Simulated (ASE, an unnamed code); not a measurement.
# Convergence of a linear-scaling basis for C(110) slab, H on the bottom face, stepped (156 atoms), part 2 of 2

Aim: test how closely localised support functions follow the reference on C(110) slab, H on the bottom face, stepped (156 atoms), and at what cost. A setting counts as converged where the r.m.s. difference of forces stays under 1 % of the r.m.s. force.

unnamed code; Kohn-Sham DFT, r2SCAN+D3(BJ), PAW (set soft_2), plane waves.

The cell: 132 C and 24 H. Beside vacuum, support functions can miss their usual error bounds without a warning. The main run has no spin polarisation. Only the Γ point is sampled, in a cell whose shortest periodic width is 10 Å.

So far: Starting point; Plane-wave single point.

**3. Local order**

These statistics describe the geometry on which the runs were made.

Normalised to the volume that the atoms fill. Pair distribution functions g(r), in bins of 0.1 Å:

```tsv
r (Å)	total	C-C	C-H	H-H
0.95	0.00	0.00	0.00	0.00
1.05	1.03	0.00	3.95	0.00
1.15	0.31	0.00	1.19	0.00
1.25	0.00	0.00	0.00	0.00
1.35	0.00	0.00	0.00	0.00
1.45	0.36	0.50	0.00	0.00
1.55	5.96	8.32	0.00	0.00
1.65	0.17	0.24	0.00	0.00
1.75	0.00	0.00	0.00	0.00
1.85	0.20	0.00	0.00	8.64
1.95	0.23	0.00	0.00	9.65
2.05	0.00	0.00	0.00	0.00
2.15	0.95	0.00	3.64	0.00
2.25	0.05	0.00	0.20	0.00
2.35	0.00	0.00	0.00	0.00
2.45	1.61	1.91	0.04	9.93
2.55	5.94	7.27	1.80	11.20
2.65	0.06	0.03	0.17	0.00
2.75	0.76	0.00	2.93	0.00
2.85	0.14	0.15	0.09	0.00
2.95	4.25	5.93	0.00	0.00
3.05	0.40	0.39	0.48	0.00
3.15	0.04	0.00	0.15	0.00
3.25	0.05	0.00	0.21	0.00
3.35	0.23	0.00	0.88	0.00
3.45	0.38	0.02	1.40	0.00
3.55	1.44	1.82	0.10	5.00
3.65	0.23	0.31	0.00	0.21
3.75	0.00	0.01	0.00	0.00
3.85	1.67	2.32	0.03	0.00
3.95	1.24	1.10	1.70	0.17
4.05	0.14	0.00	0.19	3.88
4.15	0.29	0.00	1.12	0.00
4.25	0.28	0.03	0.98	0.15
4.35	3.68	4.52	0.85	9.46
4.45	0.69	0.67	0.76	0.85
4.55	0.39	0.36	0.49	0.00
4.65	2.04	2.61	0.65	0.00
4.75	0.07	0.03	0.18	0.00
4.85	0.00	0.00	0.00	0.00
4.95	0.41	0.08	1.31	0.11
5.05	1.39	1.65	0.58	2.49
5.15	0.32	0.05	0.88	2.50
5.25	1.94	2.52	0.52	0.00
```

Bonds by pair of elements; cutoffs follow the first minimum of g(r), held within bounds set by covalent radii, and pairs that aren't listed don't count as bonded:

```tsv
pair A-B	cutoff (Å)	bonds	mean length (Å)	spread (Å)	shortest (Å)	B about A	A about B
C-C	1.85	237	1.55	0.027	1.48	3.59	3.59
C-H	1.34	24	1.08	0.026	1.04	0.182	1
```

How many atoms have how many bonded neighbours:

```tsv
element	mean	1	2	3	4
C	3.77	0	6	18	108
H	1	24	0	0	0
```

Bond angles, per cent of each kind in bins of 5°:

```tsv
angle (°)	C-C-C	C-C-H
100–105	0.3	0.0
105–110	63.2	55.6
110–115	36.3	44.4
115–120	0.2	0.0
```

Bond angles (no mean is given where the spread exceeds 20°):

```tsv
angle	count	mean (°)	spread (°)
C-C-C	636	109	1.6
C-C-H	72	110	1.9
```

Bond length by coordination (bonds to H left out):

```tsv
element	coordination	atoms	mean bond length (Å)
C	2	6	1.56
C	3	18	1.54
C	4	108	1.55
```

First main peaks of g(r), for some of the pairs, lie near 1.54 Å (C-C) and 1.08 Å (C-H). Counting bonds as in the table, 82 % of C atoms have 4 and all H atoms have 1 bonded neighbour. The C-C-C angle averages 109° with a spread of 1.6°.

A closer look about C22, which has 3 bonded neighbours where the commonest count for C is 4: 10 atoms, nearest first, numbered in the order of the input, with positions taken from that point.

```tsv
atom	x	y	z	distance (Å)	bonds	Löwdin charge (e)	Fx	Fy	Fz (eV/Å)
C22	0.00	0.00	0.00	0.00	3	0.03	2.43	-5.55	-0.08
C21	0.01	0.87	-1.20	1.48	4	0.05	-0.79	2.13	0.89
C101	-1.24	-0.93	0.05	1.55	3	-0.03	-2.43	4.71	-1.05
C122	1.29	-0.95	0.08	1.60	2	-0.04	-2.76	3.99	-1.68
C18	0.00	-0.03	-2.42	2.42	4	0.02	0.92	-0.55	-1.89
C20	-1.27	1.77	-1.18	2.48	4	0.06	1.64	-1.34	0.63
C120	1.29	-1.79	-1.20	2.51	4	0.05	1.01	-1.08	1.19
C43	1.26	1.78	-1.25	2.52	4	0.05	1.42	-1.28	2.67
C98	-1.28	-1.80	-1.21	2.52	4	0.05	2.05	-1.30	1.42
C11	-2.54	0.00	0.07	2.54	2	-0.02	3.11	-3.43	-1.34
```

The column of bonds counts only the pairs C-C within 1.85 Å, C-H within 1.34 Å; other neighbours, such as metal atoms beside each other in a compound, aren't counted, and periodic images can show an atom twice.

**4. Support functions medium**

With localised support functions most steps grow linearly with size, though the diagonalisation grows faster unless the density matrix is cut; this run measures error and cost at this size.

This step: Kohn-Sham DFT, r2SCAN+D3(BJ), PAW (set soft_2), localised support functions (medium) (unnamed code).

input.yaml

```yaml
crystal:
  lattice:
    - [10.089, 0.0, 0.0]
    - [0.0, 10.701, 0.0]
    - [0.0, 0.0, 17.19561]
  atoms:
    [... the 156 atom lines of step 2 ...]
kpoints:
  mp_grid: { grid: [1, 1, 1] }
hamiltonian:
  xc: r2scan
  dispersion: d3bj
scf:
  occupations: { method: gaussian, width: 0.025 }
  eigensolver: { kind: { support_functions: { accuracy: medium } } }
  mixing: { beta: 0.4 }
  max_iter: 150
output:
  forces: true
  eigenvalues: true
```

The run is started by

```console
> dft run input.yaml --threads 8 --pin off --max-ram 15872MiB --backend cpu --events-out ev --progress --plain --runs-dir out
```

The log of the run:

```text
Warning: scf.eigensolver.kind.support_functions: disabling space-group detection — the functions' gradient is summed over unrotated k-points, so no spatial operation reduces the k-mesh or symmetrises the density; time reversal is kept, so that k and −k are solved as one point where they differ and the mesh holds both, and exact exchange and, on two spinor components, a DFT+U term hold to it where the run has them: [...]
[...]
settings of this run that can trade accuracy for cost: scf.eigensolver.kind.support_functions [...]
[...]
Crystal: 156 atoms, lattice volume = 1856.479 Å³
Basis set: ecut = 500 eV, 47121 PW (Γ), exchange–correlation on 225×240×384 points (27 copies of the dense FFT grid, shifted against one another)
Bands: 332, of which v1, the nominal top of the filled ones, is band 276 counted from 1 (275 counted from 0)
Symmetry: 1 space group operations
k-points: 1
[...]
SCF iter   1: F=—  HF=-33532.480722 eV  |F-HF|=—  |Δ(HF+E_count)|=         —  Δρ=8.31e-2  dr2=1.15e2  dr2_τ=3.23e1  ethr=1.00e-1
[...]
SCF iter  21: F=-33541.867078 eV  HF=-33541.866906 eV  |F-HF|=1.72e-4  |Δ(HF+E_count)|=   5.59e-5  Δρ=8.95e-6  dr2=2.93e-6  dr2_τ=4.85e-8  ethr=1.05e-9
SCF 1 converged in 21 iterations: F = -33541.869682 eV  dr2 = 2.93e-6
[...]
SCF converged after 21 iterations
Stability not checked: this state was not tested for a lower state beside it, because the mixer in use, unlike msr1, does not test its closes by its own steps (another_mixer; see scf.mixing.algorithm and scf.lower_state_search)
Free energy (F): -33541.869682 eV
[...]
Internal energy: -33541.850274 eV  (E = F + TS)
E sigma→0 (E₀):  -33541.859978 eV
Entropy (-TS):   -0.019408 eV (-0.124 meV/atom)
Fermi energy:    3.096240 eV
[...]
--- Forces (eV/Å), atoms counted from 1 ---
  atom   1  C      0.72871888    -3.21666970    -0.11311113
  atom   2  C     -1.13305004     3.39225513     1.47392041
  atom   3  C      1.85046999    -0.24240277    -0.64102674
  atom   4  C     -1.17342874    -0.61412146    -0.70917988
  atom   5  C     -0.43185451     1.03707389     0.79569608
  atom   6  C      0.00940612    -0.90002076    -0.02103139
  atom   7  C      0.14804547    -0.54079281     1.06668668
  atom   8  C      0.00561853     1.04808706     1.15164819
  atom   9  C      0.22525215    -2.17539123    -0.55117001
  atom  10  C     -2.68109709     1.33444707     0.23948293
  atom  11  C      3.11237510    -3.43001299    -1.34486793
  atom  12  C      0.20778756    -3.26601055     0.27829633
  atom  13  C      0.62985367     0.72298468     1.32954402
  atom  14  C     -0.48334789     1.08477534    -0.38620398
[...]
atom 155  H     -0.19349694     0.42150128    -0.78192494
  atom 156  H      0.19243473    -0.28145066    -0.68411373
  max |Σ_I F_I| component: 3.98e-3 eV/Å
--- Band table (eV) ---
[...]
```

Wall time 3.9 min (8 threads of Arm Neoverse V1, shared host); peak memory 6 GiB.

The program notes that the band table was not solved further than the SCF left it and it switched symmetry off. Further notices: vacuum switching off with vacuum.

Keys that differ from the reference: support_functions.accuracy = "medium", scf.max_iter = 150 and scf.mixing.beta = 0.4.

Forces differ from the reference by 1.4 meV/Å r.m.s., 0.096 % of their size, well within a tolerance of 1 %; the energy by -2.3 meV/atom. It took 3.9 min and 21 cycles; the reference's time can't be set against it, since the two runs asked for unlike analyses.

**5. The ladder side by side**

Differences are against the plane-wave reference (Kohn-Sham DFT, r2SCAN+D3(BJ), PAW (set soft_2), plane waves), whose r.m.s. force component is 1.45 eV/Å. Energies are set beside the reference only for runs with its functional, potentials and electron count. Times are for 8 threads of Arm Neoverse V1, shared host. The reference's time includes the DOS and grids, which some other runs skip.

```tsv
run	Δ force, r.m.s. (meV/Å)	share of r.m.s. force (%)	Δ energy (meV/atom)	cycles	time	host memory (GiB)
reference	-	-	-	23	75 s	5.0
support functions medium	1.39	0.0957	-2.31	21	3.9 min	6.0
```

**6. Results**

```yaml
free_energy_per_atom: -215.0097 eV/atom
r_m_s_force_component: 1.453 eV/Å
wall_time_of_the_2_dft_runs: 5.1 min
```

In words: Against plane waves at 500 eV, the forces differ by 1.4 meV/Å (0.096 %) with support functions medium. At 156 atoms the run with support functions medium takes roughly 3.1 times the time of plane waves (whose run also made extra analyses, so the like-for-like ratio is larger), in 21 SCF cycles against 23. Differences between support functions and plane waves include what basis error the plane-wave run still has.

Counting bands leaves a spacing of only 0.031 eV (at Γ alone), which the smearing bridges: 2 levels are partly filled by over 2 %, so a gap, if any, is small at this level. Counting bonds as in the table, 82 % of C atoms have 4 and all H atoms have 1 bonded neighbour.

What to keep in mind: The geometry was built by rule, was displaced at random and isn't relaxed at this level: its force components are 1.5 eV/Å r.m.s. The slab bears a dipole and has periodic images along its normal, so a spurious field crosses the vacuum.

[Logs are printed without paths, hosts, clocks, repeated set-up lines and the standing remarks that a program may print on its own settings, such as how far it seeks lower states.]

[Hosts, paths, dates, database ids (printed as entryN), source tags and the programs' standing remarks are cut or masked in the printed files.]
